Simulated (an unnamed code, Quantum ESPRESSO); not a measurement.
# Screening and band shifts of 1T-CaBr2, 1 layer, part 3 of 6

How does 1T-CaBr2, 1 layer respond to a gate-like field without added charge?

Quantum ESPRESSO 7.5; plane-wave DFT, PBE, GBRV ultrasoft pseudopotentials; geometry and cross-check by the unnamed code with PAW datasets.

So far. Step 3 (Self-consistent run: no field): The run needed 10 iterations to bring the estimated error under 1e-09 Ry. Step 4 (Potential by pp.x): The vacuum is flat to 0.1 meV/Å, so its level is well defined. Inside the slab the curve depends on the local part of the pseudopotentials; only the vacuum level has a meaning of its own.

## (5) Band structure: no field

The density is frozen and the levels are solved along a path.

Contents of f0.bands.in:

```
&control
  prefix = 'f0.bands'
  outdir = './out'
  pseudo_dir = './pseudo'
  calculation = 'bands'
  tefield = .true.
  dipfield = .true.
/
&system
  ibrav = 0
  nat = 3
  ntyp = 2
  ecutwfc = 40
  ecutrho = 200
  occupations = 'smearing'
  smearing = 'fd'
  degauss = 0.004
  edir = 3
  emaxpos = 0.97
  eopreg = 0.04
  eamp = 0.0
  nbnd = 18
/
&electrons
  conv_thr = 1e-07
  mixing_beta = 0.4
  electron_maxstep = 120
  mixing_mode = 'local-TF'
/
ATOMIC_SPECIES
  Br  79.9040  br_pbe_v1.4.uspp.F.UPF
  Ca  40.0780  ca_pbe_v1.uspp.F.UPF
CELL_PARAMETERS angstrom
  4.27691347876075 0.00000000000000 -0.00000000000000
  -2.13845673938037 3.70391572239488 0.00000000000000
  -0.00000000000000 0.00000000000000 20.02392504320000
ATOMIC_POSITIONS crystal
  Br  0.666666666667 0.333333333333 0.421853319382
  Ca  0.000000000000 0.000000000000 0.500000015574
  Br  0.333333333333 0.666666666667 0.578146665044
K_POINTS crystal_b
4
  0.0000000000 0.0000000000 0.0000000000 14
  0.5000000000 0.0000000000 0.0000000000 14
  0.3333333333 0.3333333333 0.0000000000 14
  0.0000000000 0.0000000000 0.0000000000 1
```

Launch:

```console
$ cp -r out/f0.save out/f0.bands.save
$ cp out/f0.xml out/f0.bands.xml
$ OMP_NUM_THREADS=1 mpirun -n 4 pw.x -nk 4 -in f0.bands.in > f0.bands.out
```

Output:

```text
[banner, memory and clock lines left out]
Program PWSCF v.7.5 starts

          URL

     Presently no symmetry can be used with electric field

     Atomic positions and unit cell read from directory:
     ./out/f0.bands.save/

     G-vector sticks info

     bravais-lattice index     =            0
     lattice parameter (alat)  =       8.0822  a.u.
     unit-cell volume          =    2140.6091 (a.u.)^3
     number of atoms/cell      =            3
     number of atomic types    =            2
     number of electrons       =        24.00
     number of Kohn-Sham states=           18
     kinetic-energy cutoff     =      40.0000  Ry
     charge density cutoff     =     200.0000  Ry
     Exchange-correlation= SLA  PW   PBE  PBE
                           (   1   4   3   4   0   0   0)

     celldm(1)=   8.082195  celldm(2)=   0.000000  celldm(3)=   0.000000
     celldm(4)=   0.000000  celldm(5)=   0.000000  celldm(6)=   0.000000

     crystal axes: (cart. coord. in units of alat)
               a(1) = (   1.000000   0.000000  -0.000000 )
               a(2) = (  -0.500000   0.866025   0.000000 )
               a(3) = (  -0.000000   0.000000   4.681863 )

     reciprocal axes: (cart. coord. in units 2 pi/alat)
               b(1) = (  1.000000  0.577350  0.000000 )
               b(2) = ( -0.000000  1.154701 -0.000000 )
               b(3) = (  0.000000  0.000000  0.213590 )

     PseudoPot. # 1 for Br read from file:
     ./pseudo/br_pbe_v1.4.uspp.F.UPF
     Pseudo is Ultrasoft + core correction, Zval =  7.0
     Generated by new atomic code, or converted to UPF format
     Using radial grid of  879 points,  6 beta functions with:
                l(1) =   0
                l(2) =   0
                l(3) =   1
                l(4) =   1
                l(5) =   2
                l(6) =   2
     Q(r) pseudized with  8 coefficients,  rinner =    1.100   1.100   1.100
                                                       1.100   1.100

     PseudoPot. # 2 for Ca read from file:
     ./pseudo/ca_pbe_v1.uspp.F.UPF
     Pseudo is Ultrasoft + core correction, Zval = 10.0
     Generated by new atomic code, or converted to UPF format
     Using radial grid of  845 points,  6 beta functions with:
                l(1) =   0
                l(2) =   0
                l(3) =   1
                l(4) =   1
                l(5) =   2
                l(6) =   2
     Q(r) pseudized with  8 coefficients,  rinner =    1.500   1.500   1.500
                                                       1.500   1.500

     atomic species   valence    mass     pseudopotential
     Br                7.00    79.90400     Br( 1.00)
     Ca               10.00    40.07800     Ca( 1.00)

     No symmetry found

   Cartesian axes

     site n.     atom                  positions (alat units)
         1        Br     tau(   1) = (   0.5000000   0.2886751   1.9750597  )
         2        Ca     tau(   2) = (   0.0000000   0.0000000   2.3409318  )
         3        Br     tau(   3) = (  -0.0000000   0.5773503   2.7068038  )

     number of k points=    43  Fermi-Dirac smearing, width (Ry)=  0.0040
                       cart. coord. in units 2pi/alat
        k(    1) = (   0.0000000   0.0000000   0.0000000), wk =   0.0465116
        k(    2) = (   0.0357143   0.0206197   0.0000000), wk =   0.0465116
        k(    3) = (   0.0714286   0.0412393   0.0000000), wk =   0.0465116
        k(    4) = (   0.1071429   0.0618590   0.0000000), wk =   0.0465116
        k(    5) = (   0.1428571   0.0824786   0.0000000), wk =   0.0465116
        k(    6) = (   0.1785714   0.1030983   0.0000000), wk =   0.0465116
        k(    7) = (   0.2142857   0.1237179   0.0000000), wk =   0.0465116
        k(    8) = (   0.2500000   0.1443376   0.0000000), wk =   0.0465116
        k(    9) = (   0.2857143   0.1649572   0.0000000), wk =   0.0465116
        k(   10) = (   0.3214286   0.1855769   0.0000000), wk =   0.0465116
        k(   11) = (   0.3571429   0.2061965   0.0000000), wk =   0.0465116
        k(   12) = (   0.3928571   0.2268162   0.0000000), wk =   0.0465116
        k(   13) = (   0.4285714   0.2474358   0.0000000), wk =   0.0465116
        k(   14) = (   0.4642857   0.2680555   0.0000000), wk =   0.0465116
        k(   15) = (   0.5000000   0.2886751   0.0000000), wk =   0.0465116
        k(   16) = (   0.4880952   0.3092948   0.0000000), wk =   0.0465116
        k(   17) = (   0.4761905   0.3299144   0.0000000), wk =   0.0465116
        k(   18) = (   0.4642857   0.3505341   0.0000000), wk =   0.0465116
        k(   19) = (   0.4523810   0.3711537   0.0000000), wk =   0.0465116
        k(   20) = (   0.4404762   0.3917734   0.0000000), wk =   0.0465116
        k(   21) = (   0.4285714   0.4123930   0.0000000), wk =   0.0465116
        k(   22) = (   0.4166667   0.4330127   0.0000000), wk =   0.0465116
        k(   23) = (   0.4047619   0.4536324   0.0000000), wk =   0.0465116
        k(   24) = (   0.3928571   0.4742520   0.0000000), wk =   0.0465116
        k(   25) = (   0.3809524   0.4948717   0.0000000), wk =   0.0465116
        k(   26) = (   0.3690476   0.5154913   0.0000000), wk =   0.0465116
        k(   27) = (   0.3571429   0.5361110   0.0000000), wk =   0.0465116
        k(   28) = (   0.3452381   0.5567306   0.0000000), wk =   0.0465116
        k(   29) = (   0.3333333   0.5773503   0.0000000), wk =   0.0465116
        k(   30) = (   0.3095238   0.5361110   0.0000000), wk =   0.0465116
        k(   31) = (   0.2857143   0.4948717   0.0000000), wk =   0.0465116
        k(   32) = (   0.2619048   0.4536324   0.0000000), wk =   0.0465116
        k(   33) = (   0.2380952   0.4123930   0.0000000), wk =   0.0465116
        k(   34) = (   0.2142857   0.3711537   0.0000000), wk =   0.0465116
        k(   35) = (   0.1904762   0.3299144   0.0000000), wk =   0.0465116
        k(   36) = (   0.1666667   0.2886751   0.0000000), wk =   0.0465116
        k(   37) = (   0.1428571   0.2474358   0.0000000), wk =   0.0465116
        k(   38) = (   0.1190476   0.2061965   0.0000000), wk =   0.0465116
        k(   39) = (   0.0952381   0.1649572   0.0000000), wk =   0.0465116
        k(   40) = (   0.0714286   0.1237179   0.0000000), wk =   0.0465116
        k(   41) = (   0.0476190   0.0824786   0.0000000), wk =   0.0465116
        k(   42) = (   0.0238095   0.0412393   0.0000000), wk =   0.0465116
        k(   43) = (   0.0000000   0.0000000   0.0000000), wk =   0.0465116

     Dense  grid:   102363 G-vectors     FFT dimensions: (  40,  40, 180)

     Smooth grid:    73113 G-vectors     FFT dimensions: (  36,  36, 160)

     The potential is recalculated from file :
     ./out/f0.bands.save/charge-density

[...]
2.3685   2.4350

          k = 0.3214 0.1856 0.0000 (  9130 PWs)   bands (ev):

   -43.4483 -24.4871 -24.4711 -24.4386 -17.2312 -17.1203  -6.2931  -6.0069
    -5.4371  -5.3559  -5.0552  -4.8090   0.4957   1.7034   1.7711   1.9821
     2.4766   2.5468

          k = 0.3571 0.2062 0.0000 (  9150 PWs)   bands (ev):

   -43.4479 -24.4939 -24.4693 -24.4399 -17.2065 -17.1200  -6.3782  -6.0397
    -5.4061  -5.3454  -5.1067  -4.8704   0.4416   1.7591   1.8645   2.1398
     2.5197   2.6443

          k = 0.3929 0.2268 0.0000 (  9174 PWs)   bands (ev):

   -43.4477 -24.4998 -24.4675 -24.4410 -17.1873 -17.1182  -6.4579  -6.0633
    -5.3548  -5.3319  -5.1537  -4.9380   0.3973   1.8109   1.9425   2.3006
     2.5600   2.6716

          k = 0.4286 0.2474 0.0000 (  9180 PWs)   bands (ev):

   -43.4475 -24.5043 -24.4661 -24.4418 -17.1745 -17.1150  -6.5208  -6.0795
    -5.3149  -5.2924  -5.1956  -5.0089   0.3645   1.8537   2.0014   2.4453
     2.5931   2.6652

          k = 0.4643 0.2681 0.0000 (  9172 PWs)   bands (ev):

   -43.4473 -24.5071 -24.4652 -24.4423 -17.1678 -17.1118  -6.5606  -6.0889
    -5.2945  -5.2314  -5.2245  -5.0809   0.3444   1.8820   2.0380   2.5498
     2.6149   2.6530

          k = 0.5000 0.2887 0.0000 (  9166 PWs)   bands (ev):

   -43.4473 -24.5080 -24.4649 -24.4425 -17.1658 -17.1105  -6.5742  -6.0920
    -5.2781  -5.2530  -5.1600  -5.1467   0.3376   1.8919   2.0504   2.5894
     2.6225   2.6470

          k = 0.4881 0.3093 0.0000 (  9136 PWs)   bands (ev):

   -43.4473 -24.5078 -24.4648 -24.4428 -17.1653 -17.1106  -6.5714  -6.0912
    -5.2800  -5.2644  -5.1555  -5.1470   0.3465   1.8888   2.0386   2.5841
     2.5922   2.7055

          k = 0.4762 0.3299 0.0000 (  9148 PWs)   bands (ev):

   -43.4473 -24.5073 -24.4648 -24.4437 -17.1640 -17.1108  -6.5629  -6.0891
    -5.2943  -5.2855  -5.1479  -5.1461   0.3728   1.8795   2.0072   2.5494
     2.6002   2.7965

          k = 0.4643 0.3505 0.0000 (  9152 PWs)   bands (ev):

   -43.4473 -24.5065 -24.4647 -24.4451 -17.1618 -17.1112  -6.5488  -6.0856
    -5.3370  -5.2941  -5.1495  -5.1367   0.4155   1.8637   1.9647   2.5218
     2.6122   2.9081

          k = 0.4524 0.3712 0.0000 (  9144 PWs)   bands (ev):

   -43.4472 -24.5053 -24.4646 -24.4470 -17.1589 -17.1118  -6.5293  -6.0810
    -5.3896  -5.3051  -5.1522  -5.1287   0.4731   1.8413   1.9184   2.4975
     2.6263   3.0364

          k = 0.4405 0.3918 0.0000 (  9146 PWs)   bands (ev):

   -43.4472 -24.5038 -24.4644 -24.4494 -17.1553 -17.1124  -6.5046  -6.0753
    -5.4505  -5.3177  -5.1558  -5.1226   0.5435   1.8122   1.8725   2.4752
     2.6397   3.1779

          k = 0.4286 0.4124 0.0000 (  9142 PWs)   bands (ev):

   -43.4471 -24.5020 -24.4642 -24.4522 -17.1512 -17.1133  -6.4749  -6.0690
    -5.5178  -5.3312  -5.1602  -5.1182   0.6246   1.7768   1.8290   2.4551
     2.6494   3.3298

          k = 0.4167 0.4330 0.0000 (  9146 PWs)   bands (ev):

   -43.4471 -24.4999 -24.4640 -24.4554 -17.1467 -17.1142  -6.4406  -6.0622
    -5.5897  -5.3450  -5.1650  -5.1155   0.7142   1.7359   1.7882   2.4384
     2.6531   3.4894

          k = 0.4048 0.4536 0.0000 (  9160 PWs)   bands (ev):

   -43.4471 -24.4976 -24.4639 -24.4588 -17.1420 -17.1151  -6.4021  -6.0553
    -5.6645  -5.3583  -5.1697  -5.1145   0.8100   1.6906   1.7493   2.4265
     2.6495   3.6512

          k = 0.3929 0.4743 0.0000 (  9160 PWs)   bands (ev):

   -43.4470 -24.4951 -24.4637 -24.4624 -17.1374 -17.1162  -6.3599  -6.0488
    -5.7401  -5.3707  -5.1735  -5.1153   0.9098   1.6424   1.7110   2.4211
     2.6385   3.7625

          k = 0.3810 0.4949 0.0000 (  9168 PWs)   bands (ev):

   -43.4470 -24.4924 -24.4662 -24.4635 -17.1329 -17.1173  -6.3148  -6.0428
    -5.8147  -5.3816  -5.1756  -5.1180   1.0114   1.5929   1.6721   2.4232
     2.6206   3.8828

          k = 0.3690 0.5155 0.0000 (  9154 PWs)   bands (ev):

   -43.4469 -24.4895 -24.4699 -24.4634 -17.1289 -17.1184  -6.2676  -6.0378
    -5.8862  -5.3908  -5.1751  -5.1229   1.1123   1.5443   1.6314   2.4336
     2.5972   4.0046

          k = 0.3571 0.5361 0.0000 (  9148 PWs)   bands (ev):

   -43.4469 -24.4865 -24.4736 -24.4632 -17.1255 -17.1195  -6.2202  -6.0340
    -5.9518  -5.3979  -5.1715  -5.1301   1.2079   1.5009   1.5882   2.4519
     2.5695   4.1166

          k = 0.3452 0.5567 0.0000 (  9146 PWs)   bands (ev):

   -43.4469 -24.4835 -24.4771 -24.4632 -17.1230 -17.1205  -6.1778  -6.0316
    -6.0057  -5.4024  -5.1640  -5.1399   1.2863   1.4741   1.5424   2.4771
     2.5391   4.1999

          k = 0.3333 0.5774 0.0000 (  9138 PWs)   bands (ev):

   -43.4469 -24.4804 -24.4804 -24.4632 -17.1215 -17.1215  -6.1573  -6.0305
    -6.0305  -5.4039  -5.1523  -5.1523   1.3168   1.4940   1.4940   2.5074
     2.5074   4.2307

          k = 0.3095 0.5361 0.0000 (  9152 PWs)   bands (ev):

   -43.4469 -24.4859 -24.4742 -24.4632 -17.1231 -17.1222  -6.2101  -6.0315
    -5.9633  -5.3970  -5.1855  -5.1162   1.2681   1.3921   1.6354   2.4455
     2.5712   4.1496

          k = 0.2857 0.4949 0.0000 (  9144 PWs)   bands (ev):

   -43.4470 -24.4895 -24.4691 -24.4628 -17.1290 -17.1243  -6.2693  -6.0343
    -5.8594  -5.3747  -5.2294  -5.0648   1.2060   1.2876   1.7701   2.3915
     2.6126   3.9994

          k = 0.2619 0.4536 0.0000 (  9170 PWs)   bands (ev):

   -43.4472 -24.4910 -24.4675 -24.4595 -17.1424 -17.1248  -6.2990  -6.0344
    -5.7573  -5.3362  -5.2817  -5.0020   1.1584   1.1869   1.8629   2.3414
     2.5953   3.8102

          k = 0.2381 0.4124 0.0000 (  9148 PWs)   bands (ev):

   -43.4474 -24.4900 -24.4685 -24.4544 -17.1626 -17.1246  -6.2968  -6.0269
    -5.6649  -5.3373  -5.2825  -4.9330   1.0956   1.1283   1.9151   2.2760
     2.4990   3.5789

          k = 0.2143 0.3712 0.0000 (  9150 PWs)   bands (ev):

   -43.4478 -24.4867 -24.4705 -24.4495 -17.1889 -17.1238  -6.2678  -6.0077
    -5.5864  -5.3877  -5.2157  -4.8634   1.0186   1.1143   1.9393   2.1766
     2.3407   3.3214

          k = 0.1905 0.3299 0.0000 (  9160 PWs)   bands (ev):

   -43.4482 -24.4811 -24.4731 -24.4449 -17.2204 -17.1223  -6.2240  -5.9736
    -5.5234  -5.4195  -5.1393  -4.7987   0.9594   1.1128   1.9420   2.0442
     2.1578   3.0530

          k = 0.1667 0.2887 0.0000 (  9146 PWs)   bands (ev):

   -43.4486 -24.4760 -24.4739 -24.4410 -17.2553 -17.1204  -6.1849  -5.9229
    -5.4693  -5.4202  -5.0573  -4.7447   0.9201   1.1170   1.8911   1.9202
     1.9832   2.7897

          k = 0.1429 0.2474 0.0000 (  9114 PWs)   bands (ev):

   -43.4490 -24.4791 -24.4654 -24.4376 -17.2918 -17.1182  -6.1697  -5.8554
    -5.4192  -5.3769  -4.9746  -4.7062   0.9007   1.1162   1.7514   1.8346
     1.8398   2.5647

          k = 0.1190 0.2062 0.0000 (  9118 PWs)   bands (ev):

   -43.4495 -24.4822 -24.4564 -24.4348 -17.3276 -17.1159  -6.1828  -5.7729
    -5.3991  -5.2624  -4.8959  -4.6873   0.9002   1.0951   1.6345   1.6664
     1.7421   2.4206

          k = 0.0952 0.1650 0.0000 (  9110 PWs)   bands (ev):

   -43.4499 -24.4850 -24.4477 -24.4326 -17.3606 -17.1136  -6.2134  -5.6788
    -5.3891  -5.1129  -4.8255  -4.6902   0.9169   1.0363   1.4388   1.5591
     1.6968   2.3548

          k = 0.0714 0.1237 0.0000 (  9096 PWs)   bands (ev):

   -43.4502 -24.4875 -24.4400 -24.4309 -17.3887 -17.1116  -6.2488  -5.5795
    -5.3849  -4.9559  -4.7675  -4.7133   0.9229   0.9488   1.2393   1.5168
     1.7022   2.3310

          k = 0.0476 0.0825 0.0000 (  9087 PWs)   bands (ev):

   -43.4505 -24.4894 -24.4340 -24.4297 -17.4101 -17.1101  -6.2794  -5.4852
    -5.3840  -4.8176  -4.7521  -4.7229   0.7678   0.9899   1.1193   1.4968
     1.7487   2.3244

          k = 0.0238 0.0412 0.0000 (  9117 PWs)   bands (ev):

   -43.4507 -24.4906 -24.4301 -24.4290 -17.4235 -17.1091  -6.2998  -5.4129
    -5.3843  -4.7890  -4.7220  -4.6967   0.6402   1.0270   1.0605   1.4882
     1.8172   2.3236

          k = 0.0000 0.0000 0.0000 (  9107 PWs)   bands (ev):

   -43.4507 -24.4910 -24.4288 -24.4288 -17.4281 -17.1088  -6.3069  -5.3846
    -5.3846  -4.8055  -4.6878  -4.6878   0.5924   1.0424   1.0424   1.4858
     1.8574   2.3237

     XML data file, pseudopotentials, collected wavefunctions

[key lines of the parts left out:]
Dipole field          0.0000 Ry au,
```

Read from the output:

```
valence top, on the run's zero       : -4.687 eV
conduction bottom, on the run's zero : 0.3376 eV
```

Band numbers count within the set of bands kept for display. The electronic bands at the labelled points (eV, zero at the highest filled level of the SCF mesh; v1 is the highest filled band, c1 the lowest empty one):

```csv
point,v4,v3,v2,v1,c1,c2,c3,c4
Γ,-0.70,-0.12,0.00,0.00,5.28,5.73,5.73,6.17
halfway,-0.70,-0.68,-0.26,-0.03,5.31,6.24,6.28,6.41
M,-0.59,-0.57,-0.47,-0.46,5.03,6.58,6.74,7.28
halfway,-0.90,-0.66,-0.48,-0.43,5.40,6.42,6.48,7.13
K,-1.34,-0.72,-0.46,-0.46,6.00,6.18,6.18,7.20
halfway,-0.78,-0.73,-0.37,-0.06,5.61,5.80,6.58,6.61
Γ,-0.70,-0.12,0.00,0.00,5.28,5.73,5.73,6.17
```

Along this path the valence top lies between K and Γ and the conduction bottom at M.

## (6) Self-consistent run: field 0.1 V/Å

eamp is the field in Hartree atomic units (1 a.u. = 51.42 V/Å). With dipfield on, it is the field in the vacuum beside an isolated sheet. The run starts from the density of the one before.

Contents of f1.in:

```
&control
  prefix = 'f1'
  outdir = './out'
  pseudo_dir = './pseudo'
  calculation = 'scf'
  tprnfor = .true.
  tefield = .true.
  dipfield = .true.
/
&system
  ibrav = 0
  nat = 3
  ntyp = 2
  ecutwfc = 40
  ecutrho = 200
  occupations = 'smearing'
  smearing = 'fd'
  degauss = 0.004
  edir = 3
  emaxpos = 0.97
  eopreg = 0.04
  eamp = 0.00194469
/
&electrons
  conv_thr = 1e-09
  mixing_beta = 0.4
  electron_maxstep = 120
  mixing_mode = 'plain'
  startingpot = 'file'
/
ATOMIC_SPECIES
  Br  79.9040  br_pbe_v1.4.uspp.F.UPF
  Ca  40.0780  ca_pbe_v1.uspp.F.UPF
CELL_PARAMETERS angstrom
  4.27691347876075 0.00000000000000 -0.00000000000000
  -2.13845673938037 3.70391572239488 0.00000000000000
  -0.00000000000000 0.00000000000000 20.02392504320000
ATOMIC_POSITIONS crystal
  Br  0.666666666667 0.333333333333 0.421853319382
  Ca  0.000000000000 0.000000000000 0.500000015574
  Br  0.333333333333 0.666666666667 0.578146665044
K_POINTS automatic
  6 6 1 0 0 0
```

Launch:

```console
$ cp -r out/f0.save out/f1.save
$ OMP_NUM_THREADS=1 mpirun -n 4 pw.x -nk 2 -in f1.in > f1.out
```

Output:

```text
[banner, memory and clock lines left out]
Program PWSCF v.7.5 starts
[...]
number of electrons       =        24.00
     number of Kohn-Sham states=           16
     kinetic-energy cutoff     =      40.0000  Ry
     charge density cutoff     =     200.0000  Ry
[...]
number of k points=    20  Fermi-Dirac smearing, width (Ry)=  0.0040
[...]
Dense  grid:   102363 G-vectors     FFT dimensions: (  40,  40, 180)
[...]
The initial density is read from file :
[...]
negative rho (up, down):  4.906E-05 0.000E+00
[...]
Starting wfcs are   18 randomized atomic wfcs
[...]
negative rho (up, down):  4.887E-05 0.000E+00
[...]
estimated scf accuracy    <       0.00131906 Ry
[...]
negative rho (up, down):  4.891E-05 0.000E+00
[...]
estimated scf accuracy    <       0.00030481 Ry
[...]
negative rho (up, down):  4.899E-05 0.000E+00
[...]
estimated scf accuracy    <       0.00000462 Ry
[...]
negative rho (up, down):  4.899E-05 0.000E+00
[...]
estimated scf accuracy    <       0.00000424 Ry
[...]
negative rho (up, down):  4.902E-05 0.000E+00
[...]
estimated scf accuracy    <       0.00000015 Ry
[...]
negative rho (up, down):  4.902E-05 0.000E+00
[...]
estimated scf accuracy    <       0.00000004 Ry
[...]
negative rho (up, down):  4.902E-05 0.000E+00
[...]
Computed dipole along edir(3) :
        Dipole                0.0698 Ry au,          0.1773 Debye
        Dipole field          0.0004 Ry au,
        E field amplitude [Ha a.u.]:  1.9447E-03
        Potential amp.        0.1115 Ry
        Total length         36.3261 bohr
[...]
the Fermi energy is    -2.7493 ev
!    total energy              =    -169.07502976 Ry
     estimated scf accuracy    <          7.7E-10 Ry
     smearing contrib. (-TS)   =      -0.00000000 Ry
     internal energy E=F+TS    =    -169.07502976 Ry
[...]
one-electron contribution =    -521.04292373 Ry
     hartree contribution      =     261.64365391 Ry
     xc contribution           =     -64.25648392 Ry
     ewald contribution        =     154.58096677 Ry
     electric field correction =      -0.00024278 Ry
     convergence has been achieved in   7 iterations
     negative rho (up, down):  4.902E-05 0.000E+00
[...]
Total force =     0.002601     Total SCF correction =     0.000058
[...]
```

Read from the output:

- free energy: -2300.3830 eV
- Fermi energy: -2.749 eV
- dipole along the normal: 0.03691 e·Å
- valence top, on the run's zero: -4.671 eV
- conduction bottom, on the run's zero: 0.3530 eV
- gap by band count: 5.024 eV

The dipole goes from 0.0000 to 0.0369 e Å, 0.3691 e Å per V/Å.

## (7) Potential by pp.x

Contents of f1.pot.in:

```
&inputpp
  prefix = 'f1'
  outdir = './out'
  filplot = 'f1.pot.dat'
  plot_num = 11
/
```

Launch:

```console
$ OMP_NUM_THREADS=1 mpirun -n 4 pp.x -in f1.pot.in > f1.pot.out
```

Read from the output:

| Property | Result |
| --- | --- |
| slope of the potential above | 0.1000 eV/Å |
| upper vacuum line continued to the top atoms, over the valence top | 7.559 eV |
| slope of the potential below | 0.09999 eV/Å |
| lower vacuum line continued to the bottom atoms, over the valence top | 7.668 eV |

The slope in the vacuum is 0.100 eV/Å for an applied 0.10 V/Å, as it should be.

[end of part 3 of 6]

[Logs are printed without paths, hosts, clocks, repeated set-up lines and the standing remarks that a program may print on its own settings, such as how far it seeks lower states.]

[Hosts, paths, dates, database ids (printed as entryN), source tags and the programs' standing remarks are cut or masked in the printed files.]

[Maps of the electrostatic potential energy from the unnamed code leave out the sawtooth potential of an applied field or a dipole correction, so their vacuum need not be flat; planar profiles and work functions include it.]
